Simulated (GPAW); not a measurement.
## A carbon nanotube (5, 5); a Mn atom over a ring: transmission at several levels

Wanted: the zero-bias transmission of a carbon nanotube (5, 5); a Mn atom over a ring on a ladder of levels, with run times.

Method: GPAW LCAO, PAW setups; Landauer transmission from Green's functions with principal layers (ASE), zero bias, in GPAW 26.7.0.

## (1) The starting structure

The cell holds 241 atoms: 240 C and 1 Mn. Cell: a = 14.780 Å, b = 14.780 Å, c = 29.514 Å, α = 90.0°, β = 90.0°, γ = 90.0°. Regions: left lead, 100 atoms (100 C); channel, 41 atoms (40 C and 1 Mn); right lead, 100 atoms (100 C). Vacuum lies along a and b. The structure is stacked along c, and the current runs across the ab planes.

## (2) GPAW, szp

The second zeta is dropped, the polarisation orbitals stay.

run.py reads:

```python
import json
import numpy as np
from ase import Atoms
from ase.transport.calculators import TransportCalculator
from gpaw import GPAW, FermiDirac
from gpaw.lcao.tools import get_lcao_hamiltonian
from scipy.linalg import eigh

# The junction with lead layers at both ends, along the third cell vector
device = Atoms(
    ['C', 'C', 'C', 'C', 'C', 'C', 'C', 'C', 'C', 'C', 'C', 'C', 'C', 'C', 'C', 'C', 'C', 'C', 'C', 'C', 'C', 'C', 'C', 'C', 'C', 'C', 'C', 'C', 'C', 'C', 'C', 'C', 'C', 'C', 'C', 'C', 'C', 'C', 'C', 'C', 'C', 'C', 'C', 'C', 'C', 'C', 'C', 'C', 'C', 'C', 'C', 'C', 'C', 'C', 'C', 'C', 'C', 'C', 'C', 'C', 'C', 'C', 'C', 'C', 'C', 'C', 'C', 'C', 'C', 'C', 'C', 'C', 'C', 'C', 'C', 'C', 'C', 'C', 'C', 'C', 'C', 'C', 'C', 'C', 'C', 'C', 'C', 'C', 'C', 'C', 'C', 'C', 'C', 'C', 'C', 'C', 'C', 'C', 'C', 'C', 'C', 'C', 'C', 'C', 'C', 'C', 'C', 'C', 'C', 'C', 'C', 'C', 'C', 'C', 'C', 'C', 'C', 'Mn', 'C', 'C', 'C', 'C', 'C', 'C', 'C', 'C', 'C', 'C', 'C', 'C', 'C', 'C', 'C', 'C', 'C', 'C', 'C', 'C', 'C', 'C', 'C', 'C', 'C', 'C', 'C', 'C', 'C', 'C', 'C', 'C', 'C', 'C', 'C', 'C', 'C', 'C', 'C', 'C', 'C', 'C', 'C', 'C', 'C', 'C', 'C', 'C', 'C', 'C', 'C', 'C', 'C', 'C', 'C', 'C', 'C', 'C', 'C', 'C', 'C', 'C', 'C', 'C', 'C', 'C', 'C', 'C', 'C', 'C', 'C', 'C', 'C', 'C', 'C', 'C', 'C', 'C', 'C', 'C', 'C', 'C', 'C', 'C', 'C', 'C', 'C', 'C', 'C', 'C', 'C', 'C', 'C', 'C', 'C', 'C', 'C', 'C', 'C', 'C', 'C', 'C', 'C', 'C', 'C', 'C', 'C', 'C', 'C', 'C', 'C', 'C', 'C', 'C', 'C', 'C', 'C', 'C', 'C', 'C', 'C', 'C', 'C'],
    positions=[
        [4.07408, 8.09482, 0.61488],
        [4.64743, 9.38259, 0.61488],
        [4.64743, 5.39741, 0.61488],
        [5.69500, 4.45417, 0.61488],
        [7.03565, 10.76143, 0.61488],
        [8.43757, 10.61408, 0.61488],
        [8.43757, 4.16592, 0.61488],
        [9.65835, 4.87074, 0.61488],
        [10.48692, 8.76884, 0.61488],
        [10.78000, 7.39000, 0.61488],
        [4.00000, 7.39000, 1.84463],
        [4.29308, 6.01116, 1.84463],
        [5.12165, 9.90926, 1.84463],
        [6.34243, 10.61408, 1.84463],
        [6.34243, 4.16592, 1.84463],
        [7.74435, 4.01857, 1.84463],
        [9.08500, 10.32583, 1.84463],
        [10.13257, 9.38259, 1.84463],
        [10.13257, 5.39741, 1.84463],
        [10.70592, 6.68518, 1.84463],
        [4.07408, 8.09482, 3.07439],
        [4.64743, 9.38259, 3.07439],
        [4.64743, 5.39741, 3.07439],
        [5.69500, 4.45417, 3.07439],
        [7.03565, 10.76143, 3.07439],
        [8.43757, 10.61408, 3.07439],
        [8.43757, 4.16592, 3.07439],
        [9.65835, 4.87074, 3.07439],
        [10.48692, 8.76884, 3.07439],
        [10.78000, 7.39000, 3.07439],
[... 205 atom lines left out ...]
        [6.34243, 4.16592, 28.89927],
        [7.74435, 4.01857, 28.89927],
        [9.08500, 10.32583, 28.89927],
        [10.13257, 9.38259, 28.89927],
        [10.13257, 5.39741, 28.89927],
        [10.70592, 6.68518, 28.89927]],
    cell=[[14.78, 0.0, 0.0], [0.0, 14.78, 0.0], [0.0, 0.0, 29.51415]],
    pbc=True,
    magmoms=[0.0, 0.0, 0.0, 0.0, 0.0, 0.0, 0.0, 0.0, 0.0, 0.0, 0.0, 0.0, 0.0, 0.0, 0.0, 0.0, 0.0, 0.0, 0.0, 0.0, 0.0, 0.0, 0.0, 0.0, 0.0, 0.0, 0.0, 0.0, 0.0, 0.0, 0.0, 0.0, 0.0, 0.0, 0.0, 0.0, 0.0, 0.0, 0.0, 0.0, 0.0, 0.0, 0.0, 0.0, 0.0, 0.0, 0.0, 0.0, 0.0, 0.0, 0.0, 0.0, 0.0, 0.0, 0.0, 0.0, 0.0, 0.0, 0.0, 0.0, 0.0, 0.0, 0.0, 0.0, 0.0, 0.0, 0.0, 0.0, 0.0, 0.0, 0.0, 0.0, 0.0, 0.0, 0.0, 0.0, 0.0, 0.0, 0.0, 0.0, 0.0, 0.0, 0.0, 0.0, 0.0, 0.0, 0.0, 0.0, 0.0, 0.0, 0.0, 0.0, 0.0, 0.0, 0.0, 0.0, 0.0, 0.0, 0.0, 0.0, 0.0, 0.0, 0.0, 0.0, 0.0, 0.5, 0.5, 0.0, 0.0, 0.0, 0.0, 0.0, 0.0, 0.0, 0.0, 0.0, 0.5, 4.0, 0.0, 0.0, 0.0, 0.5, 0.5, 0.0, 0.0, 0.0, 0.0, 0.5, 0.0, 0.0, 0.0, 0.0, 0.0, 0.0, 0.0, 0.0, 0.0, 0.0, 0.0, 0.0, 0.0, 0.0, 0.0, 0.0, 0.0, 0.0, 0.0, 0.0, 0.0, 0.0, 0.0, 0.0, 0.0, 0.0, 0.0, 0.0, 0.0, 0.0, 0.0, 0.0, 0.0, 0.0, 0.0, 0.0, 0.0, 0.0, 0.0, 0.0, 0.0, 0.0, 0.0, 0.0, 0.0, 0.0, 0.0, 0.0, 0.0, 0.0, 0.0, 0.0, 0.0, 0.0, 0.0, 0.0, 0.0, 0.0, 0.0, 0.0, 0.0, 0.0, 0.0, 0.0, 0.0, 0.0, 0.0, 0.0, 0.0, 0.0, 0.0, 0.0, 0.0, 0.0, 0.0, 0.0, 0.0, 0.0, 0.0, 0.0, 0.0, 0.0, 0.0, 0.0, 0.0, 0.0, 0.0, 0.0, 0.0, 0.0, 0.0, 0.0, 0.0, 0.0, 0.0, 0.0, 0.0, 0.0, 0.0, 0.0, 0.0, 0.0, 0.0, 0.0, 0.0, 0.0, 0.0, 0.0, 0.0, 0.0, 0.0, 0.0, 0.0])

# One principal layer of the lead: the first 60 atoms of the device
lead = Atoms(
    ['C', 'C', 'C', 'C', 'C', 'C', 'C', 'C', 'C', 'C', 'C', 'C', 'C', 'C', 'C', 'C', 'C', 'C', 'C', 'C', 'C', 'C', 'C', 'C', 'C', 'C', 'C', 'C', 'C', 'C', 'C', 'C', 'C', 'C', 'C', 'C', 'C', 'C', 'C', 'C', 'C', 'C', 'C', 'C', 'C', 'C', 'C', 'C', 'C', 'C', 'C', 'C', 'C', 'C', 'C', 'C', 'C', 'C', 'C', 'C'],
    positions=[
        [4.07408, 8.09482, 0.61488],
        [4.64743, 9.38259, 0.61488],
        [4.64743, 5.39741, 0.61488],
        [5.69500, 4.45417, 0.61488],
        [7.03565, 10.76143, 0.61488],
        [8.43757, 10.61408, 0.61488],
        [8.43757, 4.16592, 0.61488],
        [9.65835, 4.87074, 0.61488],
        [10.48692, 8.76884, 0.61488],
        [10.78000, 7.39000, 0.61488],
        [4.00000, 7.39000, 1.84463],
        [4.29308, 6.01116, 1.84463],
        [5.12165, 9.90926, 1.84463],
        [6.34243, 10.61408, 1.84463],
        [6.34243, 4.16592, 1.84463],
        [7.74435, 4.01857, 1.84463],
        [9.08500, 10.32583, 1.84463],
        [10.13257, 9.38259, 1.84463],
        [10.13257, 5.39741, 1.84463],
        [10.70592, 6.68518, 1.84463],
        [4.07408, 8.09482, 3.07439],
        [4.64743, 9.38259, 3.07439],
        [4.64743, 5.39741, 3.07439],
        [5.69500, 4.45417, 3.07439],
        [7.03565, 10.76143, 3.07439],
        [8.43757, 10.61408, 3.07439],
        [8.43757, 4.16592, 3.07439],
        [9.65835, 4.87074, 3.07439],
        [10.48692, 8.76884, 3.07439],
        [10.78000, 7.39000, 3.07439],
        [4.00000, 7.39000, 4.30415],
        [4.29308, 6.01116, 4.30415],
        [5.12165, 9.90926, 4.30415],
        [6.34243, 10.61408, 4.30415],
        [6.34243, 4.16592, 4.30415],
        [7.74435, 4.01857, 4.30415],
        [9.08500, 10.32583, 4.30415],
        [10.13257, 9.38259, 4.30415],
        [10.13257, 5.39741, 4.30415],
        [10.70592, 6.68518, 4.30415],
        [4.07408, 8.09482, 5.53390],
        [4.64743, 9.38259, 5.53390],
        [4.64743, 5.39741, 5.53390],
        [5.69500, 4.45417, 5.53390],
        [7.03565, 10.76143, 5.53390],
        [8.43757, 10.61408, 5.53390],
        [8.43757, 4.16592, 5.53390],
        [9.65835, 4.87074, 5.53390],
        [10.48692, 8.76884, 5.53390],
        [10.78000, 7.39000, 5.53390],
        [4.00000, 7.39000, 6.76366],
        [4.29308, 6.01116, 6.76366],
        [5.12165, 9.90926, 6.76366],
        [6.34243, 10.61408, 6.76366],
        [6.34243, 4.16592, 6.76366],
        [7.74435, 4.01857, 6.76366],
        [9.08500, 10.32583, 6.76366],
        [10.13257, 9.38259, 6.76366],
        [10.13257, 5.39741, 6.76366],
        [10.70592, 6.68518, 6.76366]],
    cell=[[14.78, 0.0, 0.0], [0.0, 14.78, 0.0], [0.0, 0.0, 7.37854]],
    pbc=True,
    magmoms=[0.0, 0.0, 0.0, 0.0, 0.0, 0.0, 0.0, 0.0, 0.0, 0.0, 0.0, 0.0, 0.0, 0.0, 0.0, 0.0, 0.0, 0.0, 0.0, 0.0, 0.0, 0.0, 0.0, 0.0, 0.0, 0.0, 0.0, 0.0, 0.0, 0.0, 0.0, 0.0, 0.0, 0.0, 0.0, 0.0, 0.0, 0.0, 0.0, 0.0, 0.0, 0.0, 0.0, 0.0, 0.0, 0.0, 0.0, 0.0, 0.0, 0.0, 0.0, 0.0, 0.0, 0.0, 0.0, 0.0, 0.0, 0.0, 0.0, 0.0])

settings = dict(mode='lcao', basis='szp(dzp)', xc='PBE', h=0.18,
                occupations=FermiDirac(0.1), maxiter=250,
                mixer=dict(beta=0.05, nmaxold=8, weight=100.0),
                convergence=dict(density=0.0001))
energies = np.arange(-2, 2 + 1e-9, 0.05)
eta = 0.0001
n1, n2 = 1, 1
# k and -k transmit alike, so half of the mesh across the current serves
mesh = [(i, j) for i in range(n1) for j in range(n2) if (i, j) <= (-i % n1, -j % n2)]
weights = np.array([1 if (i, j) == (-i % n1, -j % n2) else 2 for i, j in mesh]) / (n1 * n2)

# [... helper functions left out ...]
fermi_lead = ground_state(lead, (1, 1, 15), 'lead.txt')
fermi_device = ground_state(device, (1, 1, 3), 'device.txt')
# [... loop over the mesh left out, but for ...]
        # Shift the lead onto the potential of the device's first layer
        shift = ((H[:, 0, 0] - H0[:, 0, 0]) / S0[0, 0]).real.mean()
# [...]
kT = 8.617333e-5 * 77
bias = [0.1, 0.2, 0.5, 1.0, 1.5, 2.0]
# [... integrals and printing left out ...]
```

Launch:

```bash
OMP_NUM_THREADS=1 OPENBLAS_NUM_THREADS=1 python run.py
```

The log of the run:

```text
basis functions: device 2176, principal layer 540
Fermi level: lead -2.5893 eV, device -2.3276 eV; lead shifted by -0.0238 eV
largest coupling past the next layer 3.80e-15 eV, largest misfit of the first layer 0.067 eV
  E-E_F (eV)   T up        T down      [channel counts left out]
    -2.000    3.9867e+00  4.6296e+00
    -1.950    4.8172e+00  4.5692e+00
    -1.900    5.1218e+00  4.9603e+00
    -1.850    5.7794e+00  5.2785e+00
    -1.800    5.7157e+00  5.0766e+00
    -1.750    5.5968e+00  4.8269e+00
    -1.700    5.3931e+00  4.5066e+00
    -1.650    5.0579e+00  4.0993e+00
    -1.600    4.5341e+00  3.6013e+00
    -1.550    3.7761e+00  3.0311e+00
    -1.500    2.8066e+00  2.4334e+00
    -1.450    1.9930e+00  1.9912e+00
    -1.400    1.9931e+00  1.9925e+00
    -1.350    1.9932e+00  1.9936e+00
    -1.300    1.9934e+00  1.9945e+00
    -1.250    1.9936e+00  1.9953e+00
[...]
1.650    8.8406e+00  8.2630e+00
     1.700    8.8103e+00  8.4208e+00
     1.750    8.8802e+00  8.5410e+00
     1.800    8.8954e+00  8.6005e+00
     1.850    8.9065e+00  8.6412e+00
     1.900    8.9149e+00  8.6706e+00
     1.950    8.9212e+00  8.6882e+00
     2.000    8.9257e+00  8.6807e+00
conductance at 77 K: 1.5657 G0 a cell; thermopower 4.108 uV/K
current from the zero-bias T(E) at 0.1 V: 11.628 uA
current from the zero-bias T(E) at 0.2 V: 23.248 uA
current from the zero-bias T(E) at 0.5 V: 62.703 uA
current from the zero-bias T(E) at 1.0 V: 135.75 uA
current from the zero-bias T(E) at 1.5 V: 206.35 uA
current from the zero-bias T(E) at 2.0 V: 270.73 uA
```

The job ended after 2.7 h (1 thread of Arm Neoverse V1, shared host; peak memory 7.9 GiB).

Numbers from this step:

| Property | Result |
| --- | --- |
| conductance | 1.566 G₀ |
| thermopower | 4.108 μV/K |
| largest coupling past the next principal layer | 3.80e-15 eV |
| largest misfit of the first principal layer | 0.06750 eV |
| shift that aligns the lead | -0.02375 eV |
| basis functions of the junction | 2176 |
| basis functions of a principal layer | 540 |
| transmission at the Fermi level, spin up | 1.869 |
| transmission at the Fermi level, spin down | 1.343 |

Each spin. The transmission, zone mean by energy, zero at the Fermi level:

| energy (eV) | T, spin up | T, spin down |
| --- | --- | --- |
| -2.00 | 3.99 | 4.63 |
| -1.85 | 5.78 | 5.28 |
| -1.70 | 5.39 | 4.51 |
| -1.60 | 4.53 | 3.60 |
| -1.45 | 1.99 | 1.99 |
| -1.30 | 1.99 | 1.99 |
| -1.15 | 1.99 | 2.00 |
| -1.05 | 1.99 | 2.00 |
| -0.90 | 2.00 | 1.99 |
| -0.75 | 2.00 | 1.99 |
| -0.60 | 2.00 | 1.97 |
| -0.50 | 2.00 | 1.93 |
| -0.35 | 2.00 | 1.79 |
| -0.20 | 1.99 | 1.26 |
| -0.05 | 1.97 | 1.16 |
| 0.00 | 1.87 | 1.34 |
| 0.05 | 0.997 | 1.49 |
| 0.20 | 1.95 | 1.72 |
| 0.35 | 1.98 | 1.79 |
| 0.50 | 1.98 | 1.75 |
| 0.60 | 1.98 | 1.53 |
| 0.75 | 1.98 | 1.16 |
| 0.90 | 1.98 | 0.564 |
| 1.05 | 1.52 | 1.00 |
| 1.15 | 2.60 | 2.97 |
| 1.30 | 8.18 | 7.00 |
| 1.45 | 9.36 | 8.10 |
| 1.60 | 8.81 | 8.06 |
| 1.70 | 8.81 | 8.42 |
| 1.85 | 8.91 | 8.64 |
| 2.00 | 8.93 | 8.68 |

Not self-consistent under bias; the bias window is split evenly. Table of current through one cell, from the zero-bias transmission by bias:

| bias (V) | current through one cell, from the zero-bias transmission (μA) |
| --- | --- |
| 0.100 | 11.6 |
| 0.200 | 23.2 |
| 0.500 | 62.7 |
| 1.000 | 136 |
| 1.500 | 206 |
| 2.000 | 271 |

The transmission of the three most open eigenchannels by energy, zero at the Fermi level:

| energy (eV) | channel 1 up | channel 2 up | channel 3 up | channel 1 down | channel 2 down | channel 3 down |
| --- | --- | --- | --- | --- | --- | --- |
| -2.00 | 0.999 | 0.986 | 0.973 | 0.999 | 0.992 | 0.925 |
| -1.85 | 0.999 | 0.990 | 0.974 | 0.999 | 0.985 | 0.907 |
| -1.70 | 0.998 | 0.989 | 0.975 | 0.999 | 0.982 | 0.734 |
| -1.50 | 0.999 | 0.994 | 0.285 | 0.999 | 0.991 | 0.145 |
| -1.35 | 0.999 | 0.995 | 3.0e-10 | 0.999 | 0.995 | 2.4e-10 |
| -1.20 | 0.999 | 0.995 | 7.1e-12 | 0.998 | 0.997 | 7.0e-12 |
| -1.05 | 0.999 | 0.996 | 0 | 0.998 | 0.998 | 0 |
| -0.90 | 0.999 | 0.996 | 0 | 0.998 | 0.996 | 0 |
| -0.70 | 0.999 | 0.997 | 0 | 0.998 | 0.984 | 0 |
| -0.55 | 0.999 | 0.997 | 0 | 0.998 | 0.955 | 0 |
| -0.40 | 0.999 | 0.997 | 0 | 0.998 | 0.864 | 0 |
| -0.25 | 0.998 | 0.997 | 0 | 0.998 | 0.506 | 0 |
| -0.10 | 0.997 | 0.989 | 0 | 0.998 | 0.0141 | 9.1e-12 |
| 0.00 | 0.997 | 0.872 | 0 | 0.999 | 0.344 | 0 |
| 0.10 | 0.997 | 0.801 | 0 | 0.999 | 0.601 | 0 |
| 0.25 | 0.996 | 0.970 | 0 | 0.995 | 0.762 | 0 |
| 0.40 | 0.996 | 0.982 | 0 | 0.976 | 0.819 | 0 |
| 0.55 | 0.996 | 0.985 | 0 | 0.863 | 0.810 | 1.6e-12 |
| 0.70 | 0.996 | 0.986 | 3.7e-12 | 0.743 | 0.0959 | 2.1e-10 |
| 0.90 | 0.994 | 0.988 | 2.1e-10 | 0.326 | 0.238 | 2.2e-9 |
| 1.05 | 0.783 | 0.734 | 1.6e-6 | 0.982 | 0.0201 | 7.0e-6 |
| 1.20 | 0.999 | 0.987 | 0.866 | 0.996 | 0.960 | 0.859 |
| 1.35 | 0.999 | 0.994 | 0.976 | 0.998 | 0.983 | 0.950 |
| 1.50 | 0.999 | 0.996 | 0.995 | 0.999 | 0.996 | 0.991 |
| 1.70 | 0.999 | 0.998 | 0.998 | 0.999 | 0.998 | 0.998 |
| 1.85 | 0.999 | 0.999 | 0.998 | 0.999 | 0.999 | 0.999 |
| 2.00 | 0.999 | 0.999 | 0.999 | 0.999 | 0.999 | 0.999 |

Site moment by element, in μB:

| element | atoms | mean | spread (r.m.s.) | least | largest |
| --- | --- | --- | --- | --- | --- |
| C | 240 | 0.00 | 0.00 | -0.02 | 0.01 |
| Mn | 1 | 4.08 | 0.00 | 4.08 | 4.08 |

The atoms farthest from the mean of their element:

| atom | x, y, z (Å) | site moment (μB) |
| --- | --- | --- |
| C108 | 9.66, 4.87, 12.91 | -0.02 |
| C129 | 9.66, 4.87, 15.37 | -0.02 |
| C127 | 8.44, 4.17, 15.37 | -0.02 |
| C106 | 8.44, 4.17, 12.91 | -0.02 |
| C116 | 7.74, 4.02, 14.14 | 0.01 |
| C119 | 10.13, 5.40, 14.14 | 0.01 |
| C137 | 7.74, 4.02, 16.60 | 0.01 |
| C99 | 10.13, 5.40, 11.68 | 0.01 |

Couplings past the next layer reach 3.8e-15 eV, small enough to drop; the matrix elements of the cell's first layer differ from the bulk lead's by up to 0.067 eV. That layer keeps its own values in the calculation, and only beyond it is the lead taken as perfect.

(Part 1 of 3 ends here.)

[Logs are printed without paths, hosts, clocks, repeated set-up lines and the standing remarks that a program may print on its own settings, such as how far it seeks lower states.]

[Hosts, paths, dates, database ids (printed as entryN), source tags and the programs' standing remarks are cut or masked in the printed files.]
